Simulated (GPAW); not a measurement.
# A 3-layer slab of Rh(100): converging a work function

Aim: the settings at which the work function of a 3-layer slab of Rh(100) stops moving.

Calculated with GPAW 26.7.0; GPAW, PAW setups; slab in vacuum.

### Step 1. Starting point

The cell holds 3 atoms: 3 Rh. Cell: a = 2.687 Å, b = 2.687 Å, c = 21.800 Å, α = 90.0°, β = 90.0°, γ = 90.0°. Vacuum lies along c.

Coordinates:

```cif
data_structure
_symmetry_space_group_name_H-M 'P 1'
_symmetry_Int_Tables_number 1
_cell_length_a 2.6870
_cell_length_b 2.6870
_cell_length_c 21.8000
_cell_angle_alpha 90.000
_cell_angle_beta 90.000
_cell_angle_gamma 90.000
_cell_volume 157.40
loop_
_atom_site_label
_atom_site_type_symbol
_atom_site_fract_x
_atom_site_fract_y
_atom_site_fract_z
_atom_site_occupancy
Rh1 Rh 0.00000 0.00000 0.41284 1
Rh2 Rh 0.50000 0.50000 0.50000 1
Rh3 Rh 0.00000 0.00000 0.58716 1
```

### Step 2. Relaxation

The atoms are relaxed first, since the surface dipole, and with it the work function, follows the positions of the outer layers. The lowest 1 atoms are held at bulk positions and keep their forces.

File run.py:

```python
import json
import numpy as np
from ase import Atoms
from ase.constraints import FixAtoms
from ase.optimize import BFGS
from gpaw import GPAW, PW

slab = Atoms(
    ['Rh', 'Rh', 'Rh'],
    positions=[
        [0.00000, 0.00000, 9.00000],
        [1.34350, 1.34350, 10.90000],
        [0.00000, 0.00000, 12.80000]],
    cell=[[2.68701, 0.0, 0.0], [0.0, 2.68701, 0.0], [0.0, 0.0, 21.8]],
    pbc=[True, True, False])

slab.calc = GPAW(mode=PW(400), xc='PBE', kpts={'size': (12, 12, 1), 'gamma': True},
                 occupations={'name': 'fermi-dirac', 'width': 0.1}, nbands='140%',
                 convergence={'density': 0.0001}, maxiter=200,
                 poissonsolver={'dipolelayer': 'xy'},
                 symmetry={'tolerance': 1e-3, 'extra_ids': [1, 0, 0]}, txt='slab.txt')
result = {}
slab.set_constraint(FixAtoms([0]))
path = []
opt = BFGS(slab, maxstep=0.2)
opt.attach(lambda: path.append((slab.get_potential_energy(), slab.positions.tolist(), slab.get_forces().tolist())))
result['relaxed'] = bool(opt.run(fmax=0.05, steps=30))
result['path'] = path
energy = slab.get_potential_energy()
fermi = slab.calc.get_fermi_level()
v = slab.calc.get_electrostatic_potential().mean((0, 1)) - fermi
n = slab.calc.get_pseudo_density().mean((0, 1))
L = slab.cell[2, 2]
z = np.arange(len(v)) * L / len(v)
low, high = slab.positions[:, 2].min(), slab.positions[:, 2].max()
below, above = np.interp([low - 6.8, high + 6.8], z, v)
slopes = [np.interp(x, z, np.gradient(v, z)) for x in (low - 6.8, high + 6.8)]
eps = np.array([[slab.calc.get_eigenvalues(k, s) for k in range(len(slab.calc.get_ibz_k_points()))]
                for s in range(slab.calc.get_number_of_spins())]) - fermi
top, bottom = eps[eps < 0].max(), eps[eps > 0].min()
dipole = slab.get_dipole_moment()[2]
print(f'energy {energy:.4f} eV, Fermi level {fermi:.4f} eV, dipole {dipole:.5f} e A')
print(f'potential 6.8 A off the faces, from the Fermi level: lower {below:.4f} eV, upper {above:.4f} eV')
print(f'slope of the potential there: lower {slopes[0]:.5f}, upper {slopes[1]:.5f} eV/A')
print(f'nearest levels on the mesh: {top:.4f} and {bottom:.4f} eV')
print('magnetic moment', round(slab.get_magnetic_moment(), 3))
result.update(energy=energy, fermi=fermi, dipole=dipole, below=below, above=above, slopes=slopes, edges=[top, bottom],
              z=z.tolist(), v=v.tolist(), n=n.tolist(), positions=slab.positions.tolist(),
              forces=slab.get_forces(apply_constraint=False).tolist(), moments=slab.get_magnetic_moments().tolist())
json.dump(result, open('result.json', 'w'))
```

Command:

```console
> OMP_NUM_THREADS=1 OPENBLAS_NUM_THREADS=1 python run.py
```

Output:

```text
Step          Energy          fmax
BFGS:    0      -19.828039        0.273701
BFGS:    1      -19.829060        0.248105
BFGS:    2      -19.833935        0.245733
BFGS:    3      -19.834606        0.196134
BFGS:    4      -19.836703        0.032453
energy -19.7548 eV, Fermi level -0.5431 eV, dipole -0.00015 e A
potential 6.8 A off the faces, from the Fermi level: lower 4.9423 eV, upper 4.9451 eV
slope of the potential there: lower -0.00000, upper 0.00001 eV/A
nearest levels on the mesh: -0.0026 and 0.0012 eV
magnetic moment 0.0
```

The job ended after 2.4 min (1 thread of Intel Xeon Platinum 8559C (Emerald Rapids), shared host; peak memory 0.21 GiB).

Step by step:

| step | energy less that of the first step (eV) | largest force (eV/Å) |
| --- | --- | --- |
| 1 | 0.0000 | 0.2737 |
| 2 | -0.0012 | 0.2481 |
| 3 | -0.0076 | 0.2457 |
| 4 | -0.0082 | 0.1961 |
| 5 | -0.0107 | 0.0325 |

The atoms that moved most (Å):

| atom | dx | dy | dz | length |
| --- | --- | --- | --- | --- |
| Rh3 | 0.000 | 0.000 | -0.053 | 0.053 |
| Rh2 | 0.000 | 0.000 | -0.024 | 0.024 |

The relaxed structure:

```xyz
3
Lattice="2.6870 0.0000 0.0000 0.0000 2.6870 0.0000 0.0000 0.0000 21.8000" Properties=species:S:1:pos:R:3
Rh    0.0000    0.0000    9.0000
Rh    1.3435    1.3435   10.8757
Rh    0.0000    0.0000   12.7467
```

This step gave:

```
dipole along the normal                    : -1.51e-4 e·Å
levels nearest the Fermi level on the mesh : -0.002590, 0.001216 eV from the Fermi level
upper work function                        : 4.945 eV
lower work function                        : 4.942 eV
```

Electrostatic potential energy of an electron (without an applied field's), less the Fermi level, planar mean against z:

| z (Å) | electrostatic potential energy of an electron (without an applied field's), less the Fermi level, planar mean (eV) |
| --- | --- |
| 0.0 | 4.94 |
| 0.5 | 4.94 |
| 1.0 | 4.94 |
| 1.5 | 4.94 |
| 2.0 | 4.94 |
| 2.5 | 4.94 |
| 3.0 | 4.94 |
| 3.5 | 4.94 |
| 4.0 | 4.94 |
| 4.5 | 4.94 |
| 5.0 | 4.94 |
| 5.5 | 4.94 |
| 6.0 | 4.92 |
| 6.5 | 4.86 |
| 7.0 | 4.66 |
| 7.5 | 3.90 |
| 8.0 | 1.02 |
| 8.5 | -9.41 |
| 9.0 | -21.5 |
| 9.5 | -10.0 |
| 10.0 | -3.41 |
| 10.5 | -14.3 |
| 11.0 | -21.2 |
| 11.5 | -7.05 |
| 12.0 | -4.55 |
| 12.5 | -17.8 |
| 13.0 | -17.4 |
| 13.5 | -2.69 |
| 14.0 | 2.95 |
| 14.5 | 4.40 |
| 15.0 | 4.80 |
| 15.5 | 4.90 |
| 16.0 | 4.93 |
| 16.5 | 4.94 |
| 17.0 | 4.94 |
| 17.5 | 4.94 |
| 18.0 | 4.95 |
| 18.5 | 4.95 |
| 19.0 | 4.95 |
| 19.5 | 4.95 |
| 20.0 | 4.95 |
| 20.5 | 4.95 |
| 21.0 | 4.95 |
| 21.5 | 4.94 |

Pseudo valence density, planar mean against z:

| z (Å) | pseudo valence density, planar mean (e/Å³) |
| --- | --- |
| 0.00 | 0 |
| 0.62 | 0 |
| 1.25 | 0 |
| 1.66 | 0 |
| 2.28 | 0 |
| 2.91 | 0 |
| 3.53 | 0 |
| 4.15 | 6.7e-6 |
| 4.57 | 2.0e-5 |
| 5.19 | 9.8e-5 |
| 5.81 | 4.9e-4 |
| 6.44 | 0.00243 |
| 7.06 | 0.0123 |
| 7.68 | 0.0656 |
| 8.10 | 0.220 |
| 8.72 | 1.51 |
| 9.34 | 1.28 |
| 9.97 | 0.433 |
| 10.59 | 1.49 |
| 11.00 | 2.08 |
| 11.63 | 0.476 |
| 12.25 | 0.803 |
| 12.87 | 2.08 |
| 13.50 | 0.337 |
| 13.91 | 0.102 |
| 14.53 | 0.0185 |
| 15.16 | 0.00361 |
| 15.78 | 7.2e-4 |
| 16.40 | 1.5e-4 |
| 17.02 | 2.9e-5 |
| 17.44 | 9.8e-6 |
| 18.06 | 0 |
| 18.69 | 0 |
| 19.31 | 0 |
| 19.93 | 0 |
| 20.35 | 0 |
| 20.97 | 0 |
| 21.59 | 0 |

The relaxation lowered the energy of the cell by 0.0107 eV (energies extrapolated to zero smearing; the optimiser's log prints free energies). The largest force left on a free atom is 0.032 eV/Å.

### Step 3. Plane waves, PBE

With the geometry fixed, the planar mean of the potential gives the vacuum level on each side.

Changes to run.py since step 2:

```diff
@@ -3,4 +3,2 @@
 from ase import Atoms
-from ase.constraints import FixAtoms
-from ase.optimize import BFGS
 from gpaw import GPAW, PW
@@ -11,4 +9,4 @@
         [0.00000, 0.00000, 9.00000],
-        [1.34350, 1.34350, 10.90000],
-        [0.00000, 0.00000, 12.80000]],
+        [1.34350, 1.34350, 10.87569],
+        [-0.00000, 0.00000, 12.74665]],
     cell=[[2.68701, 0.0, 0.0], [0.0, 2.68701, 0.0], [0.0, 0.0, 21.8]],
@@ -18,12 +16,6 @@
                  occupations={'name': 'fermi-dirac', 'width': 0.1}, nbands='140%',
-                 convergence={'density': 0.0001}, maxiter=200,
+                 convergence={'density': 1e-05}, maxiter=200,
                  poissonsolver={'dipolelayer': 'xy'},
-                 symmetry={'tolerance': 1e-3, 'extra_ids': [1, 0, 0]}, txt='slab.txt')
+                 symmetry={'tolerance': 1e-3}, txt='slab.txt')
 result = {}
-slab.set_constraint(FixAtoms([0]))
-path = []
-opt = BFGS(slab, maxstep=0.2)
-opt.attach(lambda: path.append((slab.get_potential_energy(), slab.positions.tolist(), slab.get_forces().tolist())))
-result['relaxed'] = bool(opt.run(fmax=0.05, steps=30))
-result['path'] = path
 energy = slab.get_potential_energy()
```

Output:

```text
energy -19.7548 eV, Fermi level -0.5431 eV, dipole -0.00010 e A
potential 6.8 A off the faces, from the Fermi level: lower 4.9422 eV, upper 4.9450 eV
slope of the potential there: lower -0.00001, upper 0.00002 eV/A
nearest levels on the mesh: -0.0026 and 0.0012 eV
magnetic moment 0.0
```

Elapsed: 42 s, on 1 thread; peak memory 0.2 GiB.

Numbers from this step:

* dipole along the normal: -1.00e-4 e·Å
* levels nearest the Fermi level on the mesh: -0.002582, 0.001216 eV from the Fermi level

The electrostatic potential energy of an electron (without an applied field's), less the Fermi level, planar mean by z:

| z (Å) | electrostatic potential energy of an electron (without an applied field's), less the Fermi level, planar mean (eV) |
| --- | --- |
| 0 | 4.94 |
| 1 | 4.94 |
| 2 | 4.94 |
| 3 | 4.94 |
| 4 | 4.94 |
| 5 | 4.94 |
| 6 | 4.92 |
| 7 | 4.66 |
| 8 | 1.02 |
| 9 | -21.5 |
| 10 | -3.41 |
| 11 | -21.2 |
| 12 | -4.55 |
| 13 | -17.4 |
| 14 | 2.95 |
| 15 | 4.80 |
| 16 | 4.93 |
| 17 | 4.94 |
| 18 | 4.94 |
| 19 | 4.95 |
| 20 | 4.95 |
| 21 | 4.95 |

Table of pseudo valence density, planar mean by z:

| z (Å) | pseudo valence density, planar mean (e/Å³) |
| --- | --- |
| 0.00 | 0 |
| 0.62 | 0 |
| 1.25 | 0 |
| 1.66 | 0 |
| 2.28 | 0 |
| 2.91 | 0 |
| 3.53 | 0 |
| 4.15 | 6.6e-6 |
| 4.57 | 2.0e-5 |
| 5.19 | 9.8e-5 |
| 5.81 | 4.9e-4 |
| 6.44 | 0.00242 |
| 7.06 | 0.0123 |
| 7.68 | 0.0656 |
| 8.10 | 0.220 |
| 8.72 | 1.51 |
| 9.34 | 1.28 |
| 9.97 | 0.433 |
| 10.59 | 1.49 |
| 11.00 | 2.08 |
| 11.63 | 0.476 |
| 12.25 | 0.803 |
| 12.87 | 2.08 |
| 13.50 | 0.337 |
| 13.91 | 0.102 |
| 14.53 | 0.0185 |
| 15.16 | 0.00361 |
| 15.78 | 7.2e-4 |
| 16.40 | 1.5e-4 |
| 17.02 | 2.9e-5 |
| 17.44 | 9.8e-6 |
| 18.06 | 0 |
| 18.69 | 0 |
| 19.31 | 0 |
| 19.93 | 0 |
| 20.35 | 0 |
| 20.97 | 0 |
| 21.59 | 0 |

Force by atom:

| atom | x (eV/Å) | y (eV/Å) | z (eV/Å) | size |
| --- | --- | --- | --- | --- |
| Rh1 | 0.0000 | 0.0000 | 0.0611 | 0.0611 |
| Rh2 | 0.0000 | 0.0000 | -0.0315 | 0.0315 |
| Rh3 | 0.0000 | 0.0000 | -0.0316 | 0.0316 |

The potential is flat to 2.4e-5 eV/Å where it is read, so the vacuum is wide enough.

### Step 4. Cutoff 200

The cutoff limits how sharply the smooth valence waves can vary, which tells mostly near the atoms.

Changes to run.py since step 3:

```diff
@@ -14,3 +14,3 @@
 
-slab.calc = GPAW(mode=PW(400), xc='PBE', kpts={'size': (12, 12, 1), 'gamma': True},
+slab.calc = GPAW(mode=PW(200), xc='PBE', kpts={'size': (12, 12, 1), 'gamma': True},
                  occupations={'name': 'fermi-dirac', 'width': 0.1}, nbands='140%',
```

Output:

```text
energy -18.1224 eV, Fermi level -0.5409 eV, dipole -0.00025 e A
potential 6.8 A off the faces, from the Fermi level: lower 4.9768 eV, upper 4.9762 eV
slope of the potential there: lower -0.00231, upper 0.00322 eV/A
nearest levels on the mesh: -0.0405 and 0.0016 eV
magnetic moment 0.0
```

Run time: 21 s. Hardware: 1 thread; peak memory 0.14 GiB.

The run finished. A setting was moved off its sound value on purpose, so it serves as a test and not as the result.

The fault put into the input: a cutoff under that of the base run: the energy of the cell lies 1.6 eV from the base value (ecut = 200).

Side by side:

| quantity | this run | sound run | difference |
| --- | --- | --- | --- |
| upper work function (eV) | 4.9762 | 4.9450 | 0.0312 |
| lower work function (eV) | 4.9768 | 4.9422 | 0.0345 |

One result that differs is the lower work function, 4.98 eV against 4.94 eV.

### Step 5. Cutoff 300

The cutoff limits how sharply the smooth valence waves can vary, which tells mostly near the atoms.

Changes to run.py since step 4:

```diff
@@ -14,3 +14,3 @@
 
-slab.calc = GPAW(mode=PW(200), xc='PBE', kpts={'size': (12, 12, 1), 'gamma': True},
+slab.calc = GPAW(mode=PW(300), xc='PBE', kpts={'size': (12, 12, 1), 'gamma': True},
                  occupations={'name': 'fermi-dirac', 'width': 0.1}, nbands='140%',
```

Output:

```text
energy -19.0189 eV, Fermi level -0.5422 eV, dipole -0.00011 e A
potential 6.8 A off the faces, from the Fermi level: lower 4.9573 eV, upper 4.9593 eV
slope of the potential there: lower -0.00035, upper 0.00015 eV/A
nearest levels on the mesh: -0.0351 and 0.0027 eV
magnetic moment 0.0
```

It took 28 s on 1 thread; peak memory 0.17 GiB.

The run finished. A setting was moved off its sound value on purpose, so it serves as a test and not as the result.

The fault put into the input: a cutoff under that of the base run: the energy of the cell lies 0.74 eV from the base value (ecut = 300).

Side by side:

| quantity | this run | sound run | difference |
| --- | --- | --- | --- |
| upper work function (eV) | 4.9593 | 4.9450 | 0.0143 |
| lower work function (eV) | 4.9573 | 4.9422 | 0.0151 |

### Step 6. Cutoff 700: ecut = 700

The cutoff limits how sharply the smooth valence waves can vary, which tells mostly near the atoms.

Changes to run.py since step 5:

```diff
@@ -14,3 +14,3 @@
 
-slab.calc = GPAW(mode=PW(300), xc='PBE', kpts={'size': (12, 12, 1), 'gamma': True},
+slab.calc = GPAW(mode=PW(700), xc='PBE', kpts={'size': (12, 12, 1), 'gamma': True},
                  occupations={'name': 'fermi-dirac', 'width': 0.1}, nbands='140%',
```

Output:

```text
energy -19.8663 eV, Fermi level -0.5436 eV, dipole -0.00010 e A
potential 6.8 A off the faces, from the Fermi level: lower 4.9406 eV, upper 4.9434 eV
slope of the potential there: lower 0.00005, upper -0.00004 eV/A
nearest levels on the mesh: -0.0020 and 0.0010 eV
magnetic moment 0.0
```

Wall time 1.8 min (1 thread); peak memory 0.32 GiB.

This step gave:

```yaml
dipole_along_the_normal: -1.04e-4 e·Å
levels_nearest_the_fermi_level_on_the_mesh: -0.001990, 9.93e-4 eV from the Fermi level
upper_work_function: 4.943 eV
lower_work_function: 4.941 eV
```

The electrostatic potential energy of an electron (without an applied field's), less the Fermi level, planar mean by z:

| z (Å) | electrostatic potential energy of an electron (without an applied field's), less the Fermi level, planar mean (eV) |
| --- | --- |
| 0.0 | 4.94 |
| 0.5 | 4.94 |
| 1.0 | 4.94 |
| 1.5 | 4.94 |
| 2.0 | 4.94 |
| 2.5 | 4.94 |
| 3.0 | 4.94 |
| 3.5 | 4.94 |
| 4.0 | 4.94 |
| 4.5 | 4.94 |
| 5.0 | 4.94 |
| 5.5 | 4.94 |
| 6.0 | 4.92 |
| 6.5 | 4.86 |
| 7.0 | 4.66 |
| 7.5 | 3.90 |
| 8.0 | 1.03 |
| 8.5 | -9.41 |
| 9.0 | -21.6 |
| 9.5 | -9.98 |
| 10.0 | -3.35 |
| 10.5 | -14.3 |
| 11.0 | -21.1 |
| 11.5 | -7.04 |
| 12.0 | -4.51 |
| 12.5 | -17.9 |
| 13.0 | -17.5 |
| 13.5 | -2.70 |
| 14.0 | 2.95 |
| 14.5 | 4.41 |
| 15.0 | 4.80 |
| 15.5 | 4.90 |
| 16.0 | 4.93 |
| 16.5 | 4.94 |
| 17.0 | 4.94 |
| 17.5 | 4.94 |
| 18.0 | 4.94 |
| 18.5 | 4.94 |
| 19.0 | 4.94 |
| 19.5 | 4.94 |
| 20.0 | 4.94 |
| 20.5 | 4.94 |
| 21.0 | 4.94 |
| 21.5 | 4.94 |

The pseudo valence density, planar mean oscillates, so the rows of the table below give means over windows of 1 Å about each position, cut where the curve ends. Its maxima inside the range that stand out by 2 % of the span (Å: e/Å³): 9.0: 2.24, 10.8: 2.23, 12.8: 2.26. Its minima: 10.0: 0.437, 11.8: 0.435.

Pseudo valence density, planar mean against z; means over each step:

z (Å), pseudo valence density, planar mean (e/Å³) and a bar:
```
        5       0.00 
        6       0.00 
        7       0.01 
        8       0.24 #####
        9       1.58 ##############################
       10       0.60 ###########
       11       1.56 ##############################
       12       0.71 #############
       13       1.40 ###########################
       14       0.12 ##
       15       0.01 
       16       0.00 
       17       0.00
```

Force by atom:

| atom | x (eV/Å) | y (eV/Å) | z (eV/Å) | size |
| --- | --- | --- | --- | --- |
| Rh1 | 0.0000 | 0.0000 | 0.0723 | 0.0723 |
| Rh2 | 0.0000 | 0.0000 | -0.0305 | 0.0305 |
| Rh3 | 0.0000 | 0.0000 | -0.0399 | 0.0399 |

The upper face's work function is 4.943 eV, against 4.945 eV in the first plane-wave PBE run at this geometry.

### Step 7. K mesh 4×4

The mesh in the plane samples the bands: a metal's Fermi level needs it dense, and band edges must lie on it.

Changes to run.py since step 6:

```diff
@@ -14,3 +14,3 @@
 
-slab.calc = GPAW(mode=PW(700), xc='PBE', kpts={'size': (12, 12, 1), 'gamma': True},
+slab.calc = GPAW(mode=PW(400), xc='PBE', kpts={'size': (4, 4, 1), 'gamma': True},
                  occupations={'name': 'fermi-dirac', 'width': 0.1}, nbands='140%',
```

Output:

```text
energy -20.1296 eV, Fermi level -0.6938 eV, dipole -0.00008 e A
potential 6.8 A off the faces, from the Fermi level: lower 5.1334 eV, upper 5.1356 eV
slope of the potential there: lower -0.00001, upper 0.00002 eV/A
nearest levels on the mesh: -0.0504 and 0.0765 eV
magnetic moment 0.0
```

It took 13 s on 1 thread; peak memory 0.17 GiB.

The run finished with changed settings (kpts = [4, 4]); it serves as a test.

Side by side:

| quantity | this run | sound run | difference |
| --- | --- | --- | --- |
| upper work function (eV) | 5.1356 | 4.9450 | 0.191 |
| lower work function (eV) | 5.1334 | 4.9422 | 0.191 |

One result that differs is the lower work function, 5.13 eV against 4.94 eV.

### Step 8. K mesh 7×7

The mesh in the plane samples the bands: a metal's Fermi level needs it dense, and band edges must lie on it.

Changes to run.py since step 7:

```diff
@@ -14,3 +14,3 @@
 
-slab.calc = GPAW(mode=PW(400), xc='PBE', kpts={'size': (4, 4, 1), 'gamma': True},
+slab.calc = GPAW(mode=PW(400), xc='PBE', kpts={'size': (7, 7, 1), 'gamma': True},
                  occupations={'name': 'fermi-dirac', 'width': 0.1}, nbands='140%',
```

Output:

```text
energy -19.7783 eV, Fermi level -0.5977 eV, dipole -0.00010 e A
potential 6.8 A off the faces, from the Fermi level: lower 4.9966 eV, upper 4.9992 eV
slope of the potential there: lower -0.00001, upper 0.00002 eV/A
nearest levels on the mesh: -0.0108 and 0.0031 eV
magnetic moment 0.0
```

Run time: 19 s. Hardware: 1 thread; peak memory 0.17 GiB.

The run finished with changed settings (kpts = [7, 7]); it serves as a test.

Side by side:

| quantity | this run | sound run | difference |
| --- | --- | --- | --- |
| upper work function (eV) | 4.9992 | 4.9450 | 0.0542 |
| lower work function (eV) | 4.9966 | 4.9422 | 0.0544 |

The two runs differ clearly in the lower work function: 5.00 eV against 4.94 eV.

### Step 9. K mesh 18×18: kpts = [18, 18]

The mesh in the plane samples the bands: a metal's Fermi level needs it dense, and band edges must lie on it.

Changes to run.py since step 8:

```diff
@@ -14,3 +14,3 @@
 
-slab.calc = GPAW(mode=PW(400), xc='PBE', kpts={'size': (7, 7, 1), 'gamma': True},
+slab.calc = GPAW(mode=PW(400), xc='PBE', kpts={'size': (18, 18, 1), 'gamma': True},
                  occupations={'name': 'fermi-dirac', 'width': 0.1}, nbands='140%',
```

Output:

```text
energy -19.7608 eV, Fermi level -0.5499 eV, dipole -0.00010 e A
potential 6.8 A off the faces, from the Fermi level: lower 4.9501 eV, upper 4.9529 eV
slope of the potential there: lower -0.00001, upper 0.00002 eV/A
nearest levels on the mesh: -0.0121 and 0.0001 eV
magnetic moment 0.0
```

Run time: 87 s. Hardware: 1 thread; peak memory 0.26 GiB.

This step gave:

- dipole along the normal: -1.01e-4 e·Å
- levels nearest the Fermi level on the mesh: -0.01206, 9.39e-5 eV from the Fermi level
- upper work function: 4.953 eV
- lower work function: 4.950 eV

The upper face's work function is 4.953 eV, against 4.945 eV in the first plane-wave PBE run at this geometry.

(Continued in part 2 of 2.)

[Logs are printed without paths, hosts, clocks, repeated set-up lines and the standing remarks that a program may print on its own settings, such as how far it seeks lower states.]

[Hosts, paths, dates, database ids (printed as entryN), source tags and the programs' standing remarks are cut or masked in the printed files.]
